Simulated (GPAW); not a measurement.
# Near-edge structure at the Te K edge of zinc-blende (ZnTe)₁₋ₓ(CdTe)ₓ at x = 0.875

Aim: the Te K edge in zinc-blende (ZnTe)₁₋ₓ(CdTe)ₓ at x = 0.875, one member of a composition series.

Main program and level: GPAW 26.7.0; X-ray absorption from dipole matrix elements to empty bands, plane-wave PAW LDA.

Report form: the programs' logs are mostly left out.

### 1. The starting structure

The cell holds 16 atoms: 1 Zn, 8 Te and 7 Cd. Its edges and angles: a = 9.099 Å, b = 9.099 Å, c = 9.099 Å, α = 60.0°, β = 60.0°, γ = 60.0°. 16-atom zinc-blende cell, 7 of 8 Zn sites taken by Cd at random, lattice constants typed for the ends and interpolated (Vegard).

### 2. Relaxation

The cell was built by hand, so its atoms are relaxed first: near-edge features follow bond lengths closely.

The input, relax.py:

```python
import numpy as np
from ase import Atoms
from ase.parallel import parprint, paropen
from gpaw import GPAW, PW, FermiDirac, Mixer, MixerDif, setup_paths
from ase.optimize import BFGS

atoms = Atoms('ZnTeCdTeCdTeCdTeCdTeCdTeCdTeCdTe',
    cell=[[0, 6.433875, 6.433875],
     [6.433875, 0, 6.433875],
     [6.433875, 6.433875, 0]],
    scaled_positions=[[0.99864, 0.002569, 0.999635],
     [0.129057, 0.126088, 0.129702],
     [0.001427, 0.001198, 0.500438],
     [0.128288, 0.126109, 0.622766],
     [0.999672, 0.49599, 0.999854],
     [0.130112, 0.62781, 0.123969],
     [0.997486, 0.500002, 0.504265],
     [0.124702, 0.627358, 0.627497],
     [0.500082, 0.999429, 0.994616],
     [0.619991, 0.125034, 0.126278],
     [0.503515, 0.999164, 0.501129],
     [0.625866, 0.124581, 0.624964],
     [0.500559, 0.503038, 0.998749],
     [0.623983, 0.624401, 0.125396],
     [0.498948, 0.499725, 0.501375],
     [0.62834, 0.623325, 0.622962]],
    pbc=True)
atoms.calc = GPAW(legacy_gpaw=True, mode=PW(400, force_complex_dtype=True), xc='LDA', setups={},
    kpts={'size': (3, 3, 3), 'gamma': True}, occupations=FermiDirac(0.08),
    charge=0, mixer=Mixer(0.1, 5, 50), maxiter=150,
    convergence={'density': 0.0001, 'eigenstates': 1e-6}, txt='relax.txt')
steps = []
opt = BFGS(atoms, logfile='-')
opt.attach(lambda: steps.append([atoms.get_potential_energy(), float(np.linalg.norm(atoms.get_forces(), axis=1).max())]))
done = opt.run(fmax=0.05, steps=30)
out = dict(done=bool(done), steps=steps, frac=atoms.get_scaled_positions().tolist())
import json
with paropen('out.json', 'w') as f:
    json.dump(out, f)
```

Run with:

```bash
$ OMP_NUM_THREADS=1 mpirun -n 4 gpaw python relax.py
```

Elapsed: 4.4 min, on 4 MPI ranks of AMD EPYC 7B13 (Zen 3), shared host; peak memory 0.44 GiB.

In 6 steps the energy fell by 274 meV (energies extrapolated to zero smearing) and the largest force to 0.043 eV/Å. Atom 2 (Te; the text counts from 1, the script from 0) is among those that moved most, by 0.18 Å.

### 3. Ground state of the crystal

A plain self-consistent run shows whether there is a gap, which decides the set-up of the core-hole run.

The input, scf.py:

```python
import numpy as np
from ase import Atoms
from ase.parallel import parprint, paropen
from gpaw import GPAW, PW, FermiDirac, Mixer, MixerDif, setup_paths
from gpaw.test import gen
setup_paths.insert(0, '.')
gen('Te', name='nch1s', xcname='LDA', corehole=(1, 0, 0), write_xml=True)
from gpaw.mpi import world
world.barrier()

atoms = Atoms('ZnTeCdTeCdTeCdTeCdTeCdTeCdTeCdTe',
    cell=[[0, 6.433875, 6.433875],
     [6.433875, 0, 6.433875],
     [6.433875, 6.433875, 0]],
    scaled_positions=[[0.9987406, 0.0021202, 0.0010694],
     [0.1206414, 0.1197304, 0.120901],
     [0.0029493, 0.001727, 0.5005726],
     [0.1218425, 0.1208009, 0.6410507],
     [0.0017753, 0.4989662, 0.0027067],
     [0.1199099, 0.6416006, 0.120321],
     [0.0021131, 0.4999294, 0.4989811],
     [0.1246956, 0.6257788, 0.6266593],
     [0.5002096, 0.0000978, 0.9990805],
     [0.6396109, 0.1205303, 0.1190777],
     [0.5013289, 0.0004187, 0.4981774],
     [0.6264874, 0.1255779, 0.6237135],
     [0.4991391, 0.4996912, 0.000685],
     [0.6253422, 0.6242822, 0.1254617],
     [0.4989589, 0.5006552, 0.5004869],
     [0.6260902, 0.6245174, 0.6246079]],
    pbc=True)
atoms.calc = calc = GPAW(legacy_gpaw=True, mode=PW(400, force_complex_dtype=True), xc='LDA', setups={1: 'nch1s'},
    kpts={'size': (2, 2, 2), 'gamma': True}, occupations=FermiDirac(0.05),
    charge=0, mixer=Mixer(0.1, 5, 50), maxiter=150,
    convergence={'density': 0.0001, 'eigenstates': 1e-6}, txt='scf.txt')
energy = atoms.get_potential_energy() + calc.get_reference_energy()
ef = calc.get_fermi_level()
out = dict(energy=energy, fermi=ef, forces=atoms.get_forces().tolist())
parprint(f'all-electron energy {energy:.4f} eV, Fermi level {ef:.4f} eV')
ev = np.array([[calc.get_eigenvalues(k, s) for k in range(len(calc.get_ibz_k_points()))] for s in range(calc.get_number_of_spins())])
out['homo'], out['lumo'], out['counts'] = ev[ev < ef].max(), ev[ev > ef].min(), sorted(set((ev < ef).sum((0, 2)).tolist()))
out['filled'] = (ev[:, 0] < ef).sum(1).tolist()
import json
with paropen('out.json', 'w') as f:
    json.dump(out, f)
```

Run with:

```bash
$ OMP_NUM_THREADS=1 mpirun -n 4 gpaw python scf.py
```

Elapsed: 41 s, on 4 MPI ranks; peak memory 0.4 GiB.

The mesh shows a gap of 0.51 eV. The excited electron is kept all the same, so that all members of the series, with or without a gap, are treated alike.

### 4. Cell without a hole, the energy reference

The photon energy needs a difference of total energies, so the cell and mesh of the coming hole run are first run without a hole.

scf.py: that of step 3 with these lines changed.

```diff
@@ -32,3 +32,3 @@
 atoms.calc = calc = GPAW(legacy_gpaw=True, mode=PW(400, force_complex_dtype=True), xc='LDA', setups={1: 'nch1s'},
-    kpts={'size': (2, 2, 2), 'gamma': True}, occupations=FermiDirac(0.05),
+    kpts={'size': (3, 3, 3), 'gamma': True}, occupations=FermiDirac(0.02),
     charge=0, mixer=Mixer(0.1, 5, 50), maxiter=150,
```

Elapsed: 67 s, on 4 MPI ranks; peak memory 0.42 GiB.

Reference energy: -2590189.510 eV with the cores included.

### 5. Spectrum with XCH, Te atom 2

The holes are 9.1 Å apart. In GPAW the data set carries the hole's charge, so charge=0 means a charged cell and charge=-1 a neutral one. The excited electron is kept in the cell, where it fills the lowest empty states and screens the hole. After the field has converged, empty bands are computed with the density fixed and the dipole matrix elements are summed.

The absorber has 1 Zn at 2.67 Å and 3 Cd at 2.82 Å (distorted tetrahedral).

The input, xas.py:

```python
import numpy as np
from ase import Atoms
from ase.parallel import parprint, paropen
from gpaw import GPAW, PW, FermiDirac, Mixer, MixerDif, setup_paths
from gpaw.test import gen
setup_paths.insert(0, '.')
gen('Te', name='fch1s', xcname='LDA', corehole=(1, 0, 1), write_xml=True)
from gpaw.mpi import world
world.barrier()

atoms = Atoms('ZnTeCdTeCdTeCdTeCdTeCdTeCdTeCdTe',
    cell=[[0, 6.433875, 6.433875],
     [6.433875, 0, 6.433875],
     [6.433875, 6.433875, 0]],
    scaled_positions=[[0.9987406, 0.0021202, 0.0010694],
     [0.1206414, 0.1197304, 0.120901],
     [0.0029493, 0.001727, 0.5005726],
     [0.1218425, 0.1208009, 0.6410507],
     [0.0017753, 0.4989662, 0.0027067],
     [0.1199099, 0.6416006, 0.120321],
     [0.0021131, 0.4999294, 0.4989811],
     [0.1246956, 0.6257788, 0.6266593],
     [0.5002096, 0.0000978, 0.9990805],
     [0.6396109, 0.1205303, 0.1190777],
     [0.5013289, 0.0004187, 0.4981774],
     [0.6264874, 0.1255779, 0.6237135],
     [0.4991391, 0.4996912, 0.000685],
     [0.6253422, 0.6242822, 0.1254617],
     [0.4989589, 0.5006552, 0.5004869],
     [0.6260902, 0.6245174, 0.6246079]],
    pbc=True)
atoms.calc = calc = GPAW(legacy_gpaw=True, mode=PW(400, force_complex_dtype=True), xc='LDA', setups={1: 'fch1s'},
    kpts={'size': (3, 3, 3), 'gamma': True}, occupations=FermiDirac(0.04),
    charge=-1, mixer=Mixer(0.1, 5, 50), maxiter=150,
    convergence={'density': 0.0001, 'eigenstates': 1e-6}, txt='scf.txt')
energy = atoms.get_potential_energy() + calc.get_reference_energy()
ef = calc.get_fermi_level()
out = dict(energy=energy, fermi=ef, forces=atoms.get_forces().tolist())
parprint(f'all-electron energy {energy:.4f} eV, Fermi level {ef:.4f} eV')
ev = np.array([[calc.get_eigenvalues(k, s) for k in range(len(calc.get_ibz_k_points()))] for s in range(calc.get_number_of_spins())])
out['homo'], out['lumo'], out['counts'] = ev[ev < ef].max(), ev[ev > ef].min(), sorted(set((ev < ef).sum((0, 2)).tolist()))
out['filled'] = (ev[:, 0] < ef).sum(1).tolist()

from ase.units import Ha
from gpaw.xas import dipole_matrix_elements
nb = int(calc.get_number_of_electrons() / 2) + 271
top, nb = nb, nb + 8 + nb // 12
nscf = calc.fixed_density(kpts={'size': (3, 3, 3), 'gamma': True}, nbands=nb,
    convergence={'bands': top, 'eigenstates': 5e-3}, maxiter=60, txt='nscf.txt')
cell = atoms.cell.array
ops = [cell.T @ U.T @ np.linalg.inv(cell.T) for U in nscf.wfs.kd.symmetry.op_scc]
filled = [72]  # bands filled in the ground state, by spin
E = np.arange(-6, 30, 0.1)
fwhm = np.interp(E, [4, 25], [9.89, 9.89])
Y, X, zero, highest = 0, 0, 1e9, 1e9
for spin in range(nscf.get_number_of_spins()):
    wfs = nscf.wfs
    mine = wfs.bd.get_slice()  # this rank's bands
    A = dipole_matrix_elements(wfs.setups[1])
    eps = np.zeros((wfs.kd.nibzkpts, nb))
    d = np.zeros((3, A.shape[1], wfs.kd.nibzkpts, nb), complex)
    for kpt in wfs.kpt_u:
        if kpt.s == spin and 1 in kpt.P_ani:
            eps[kpt.k, mine] = kpt.eps_n * Ha
            d[:, :, kpt.k, mine] = (kpt.weight * wfs.nspins / 2) ** 0.5 * np.inner(A, kpt.P_ani[1])
    world.sum(eps)
    world.sum(d)
    T = np.einsum('amkn,bmkn->abkn', d, d.conj()).real
    T = sum(np.einsum('ai,ijkn,bj->abkn', R, T, R) for R in ops) / len(ops)
    empty = np.ones_like(eps, bool) & (np.arange(nb) >= filled[spin])
    zero, highest = min(zero, eps[empty].min()), min(highest, eps[:, top - 1].min())
    lines = [(eps, T, empty)] if spin == 0 else lines + [(eps, T, empty)]
for eps, T, empty in lines:
    f = np.einsum('aakn->akn', T).reshape(3, -1)
    x = eps.ravel() - zero
    w = np.interp(x, E, fwhm) / 2.35482
    g = np.exp(-0.5 * ((E[:, None] - x) / w) ** 2) / (w * (2 * np.pi) ** 0.5)
    Y = Y + (f * empty.ravel()) @ g.T
    X = X + (f * ~empty.ravel()) @ g.T
out.update(E=E.round(2).tolist(), xas=Y.tolist(), xes=X.tolist(), zero=zero, valid=highest - zero, nk=len(eps), nb=nb)
for i in range(0, len(E), 10):
    parprint(f'{E[i]:7.2f}', *(f'{v:10.3e}' for v in Y[:, i]))
import json
with paropen('out.json', 'w') as f:
    json.dump(out, f)
```

Run with:

```bash
$ OMP_NUM_THREADS=1 mpirun -n 4 gpaw python xas.py
```

Elapsed: 5.4 min, on 4 MPI ranks; peak memory 0.9 GiB; 22 min of CPU time.

The Te K spectrum, Te atom 2, excited-electron core hole (neutral cell) (energy from the bottom of the conduction band, which holds the excited electron; intensity scaled to a mean of 1 over the first 20 eV):

```tsv
E (eV)	intensity
-2.00	0.34
-1.25	0.42
-0.50	0.51
0.25	0.61
1.00	0.70
1.75	0.79
2.50	0.88
3.25	0.96
4.00	1.02
4.75	1.07
5.50	1.10
6.25	1.12
7.00	1.12
7.75	1.12
8.50	1.10
9.25	1.08
10.00	1.06
10.75	1.04
11.50	1.02
12.25	1.01
13.00	1.00
13.75	1.00
14.50	1.00
15.25	1.00
16.00	1.00
16.75	1.01
17.50	1.01
18.25	1.02
19.00	1.02
19.75	1.02
20.50	1.02
21.25	1.02
22.00	1.02
22.75	1.01
23.50	1.01
24.25	1.02
25.00	1.02
25.75	1.02
26.50	1.02
27.25	1.02
28.00	1.02
28.75	1.01
29.50	0.99
```

Main maxima below 24 eV (height): 7.0 eV (1.12). A K edge sees empty p states on the absorber.

The energy difference (zero at 31877 eV) isn't read as a photon energy: for so heavy an absorber the terms left out (the hole's spin, the functional's error) amount to tens of eV or more.

### 6. Cell without a hole, the energy reference

The absorbing element, whose data set is made anew, changes for the next run, so it gets a reference energy of its own.

scf.py: that of step 4 with these lines changed.

```diff
@@ -6,3 +6,3 @@
 setup_paths.insert(0, '.')
-gen('Te', name='nch1s', xcname='LDA', corehole=(1, 0, 0), write_xml=True)
+gen('Zn', name='nch1s', xcname='LDA', corehole=(1, 0, 0), write_xml=True)
 from gpaw.mpi import world
@@ -31,3 +31,3 @@
     pbc=True)
-atoms.calc = calc = GPAW(legacy_gpaw=True, mode=PW(400, force_complex_dtype=True), xc='LDA', setups={1: 'nch1s'},
+atoms.calc = calc = GPAW(legacy_gpaw=True, mode=PW(400, force_complex_dtype=True), xc='LDA', setups={0: 'nch1s'},
     kpts={'size': (3, 3, 3), 'gamma': True}, occupations=FermiDirac(0.02),
```

Run with:

```bash
$ OMP_NUM_THREADS=1 mpirun -n 4 gpaw python scf.py
```

It took 79 s on 4 MPI ranks; peak memory 0.42 GiB.

Reference energy: -2590189.510 eV with the cores included.

### 7. Spectrum with XCH, Zn atom 1

The holes are 9.1 Å apart. The excited electron is kept in the cell, where it fills the lowest empty states and screens the hole. After the field has converged, empty bands are computed with the density fixed and the dipole matrix elements are summed.

The absorber has 3 Te at 2.67 Å and 1 Te at 2.68 Å (tetrahedral).

xas.py: that of step 5 with these lines changed.

```diff
@@ -6,3 +6,3 @@
 setup_paths.insert(0, '.')
-gen('Te', name='fch1s', xcname='LDA', corehole=(1, 0, 1), write_xml=True)
+gen('Zn', name='fch1s', xcname='LDA', corehole=(1, 0, 1), write_xml=True)
 from gpaw.mpi import world
@@ -31,3 +31,3 @@
     pbc=True)
-atoms.calc = calc = GPAW(legacy_gpaw=True, mode=PW(400, force_complex_dtype=True), xc='LDA', setups={1: 'fch1s'},
+atoms.calc = calc = GPAW(legacy_gpaw=True, mode=PW(400, force_complex_dtype=True), xc='LDA', setups={0: 'fch1s'},
     kpts={'size': (3, 3, 3), 'gamma': True}, occupations=FermiDirac(0.04),
@@ -53,3 +53,3 @@
 E = np.arange(-6, 30, 0.1)
-fwhm = np.interp(E, [4, 25], [9.89, 9.89])
+fwhm = np.interp(E, [4, 25], [1.67, 3.5])
 Y, X, zero, highest = 0, 0, 1e9, 1e9
@@ -58,3 +58,3 @@
     mine = wfs.bd.get_slice()  # this rank's bands
-    A = dipole_matrix_elements(wfs.setups[1])
+    A = dipole_matrix_elements(wfs.setups[0])
     eps = np.zeros((wfs.kd.nibzkpts, nb))
@@ -62,5 +62,5 @@
     for kpt in wfs.kpt_u:
-        if kpt.s == spin and 1 in kpt.P_ani:
+        if kpt.s == spin and 0 in kpt.P_ani:
             eps[kpt.k, mine] = kpt.eps_n * Ha
-            d[:, :, kpt.k, mine] = (kpt.weight * wfs.nspins / 2) ** 0.5 * np.inner(A, kpt.P_ani[1])
+            d[:, :, kpt.k, mine] = (kpt.weight * wfs.nspins / 2) ** 0.5 * np.inner(A, kpt.P_ani[0])
     world.sum(eps)
```

Run with:

```bash
$ OMP_NUM_THREADS=1 mpirun -n 4 gpaw python xas.py
```

Run time: 5.7 min. Hardware: 4 MPI ranks; peak memory 0.88 GiB; 23 min of CPU time.

The Zn K spectrum, Zn atom 1, excited-electron core hole (neutral cell) (energy from the bottom of the conduction band, which holds the excited electron; intensity scaled to a mean of 1 over the first 20 eV):

```tsv
E (eV)	intensity
-2.0	0.00
-1.4	0.00
-0.8	0.00
-0.2	0.02
0.4	0.07
1.0	0.19
1.6	0.43
2.2	0.79
2.8	1.17
3.4	1.51
4.0	1.80
4.6	1.97
5.2	1.79
5.8	1.45
6.4	1.21
7.0	1.08
7.6	1.03
8.2	1.05
8.8	1.13
9.4	1.24
10.0	1.33
10.6	1.31
11.2	1.15
11.8	0.92
12.4	0.79
13.0	0.78
13.6	0.82
14.2	0.80
14.8	0.73
15.4	0.68
16.0	0.69
16.6	0.75
17.2	0.82
17.8	0.86
18.4	0.88
19.0	0.89
19.6	0.90
20.2	0.91
20.8	0.92
21.4	0.91
22.0	0.89
22.6	0.86
23.2	0.84
23.8	0.84
24.4	0.88
25.0	0.94
25.6	1.00
26.2	1.03
26.8	1.03
27.4	0.98
28.0	0.92
28.6	0.86
29.2	0.83
29.8	0.82
```

Main maxima below 29 eV (height): 4.6 eV (1.97), 10.2 eV (1.34), 13.8 eV (0.82), 21.0 eV (0.92) and 26.4 eV (1.03). 

The total-energy difference is 9672.71 eV. One term is added: -30.82 eV, since the hole is spin-paired here and a spin-polarised one costs that much less in the free atom (computed apart). The photon energy is then 9641.89 eV. The tabulated edge of the element is 9659 eV. The functional leaves an error in such absolute values: in the free atom LDA prices this hole 19.1 eV below PBE (computed apart), and PBE is itself good to a few eV.

### 8. Results

| Quantity | Value |
| --- | --- |
| absorber and edge | Te K, atom 2 of the ground-state input (counted from 1) |
| surroundings | 1 Zn at 2.67 Å and 3 Cd at 2.82 Å (distorted tetrahedral) |
| highest intensity below 24 eV | 7.0 eV above the zero, height 1.12 |

In words: The Te K edge of atom 2, with 1 Zn at 2.67 Å and 3 Cd at 2.82 Å (distorted tetrahedral), has its highest intensity of the first 24 eV at 7.0 eV above the zero, 1.1 times the mean level of the first 20 eV (Gaussian full width 9.89 eV). The script folds with a Gaussian, whereas the core hole's own line is a Lorentzian, so the onset is too steep and the first peak too high. Lifetime broadening is put in by hand, and intensities beyond about 20 eV depend on it and on the partial waves.

[Logs are printed without paths, hosts, clocks, repeated set-up lines and the standing remarks that a program may print on its own settings, such as how far it seeks lower states.]

[Hosts, paths, dates, database ids (printed as entryN), source tags and the programs' standing remarks are cut or masked in the printed files.]

[Lists of maxima count a maximum above −3 eV only where it reaches 4 % of the highest in the window and stands out from its surroundings by 2 % of it (1.5 % where it reaches 55 %); shoulders and weaker maxima are passed over, and of the rest the first, up to two pre-edge ones and the few strongest are named.]
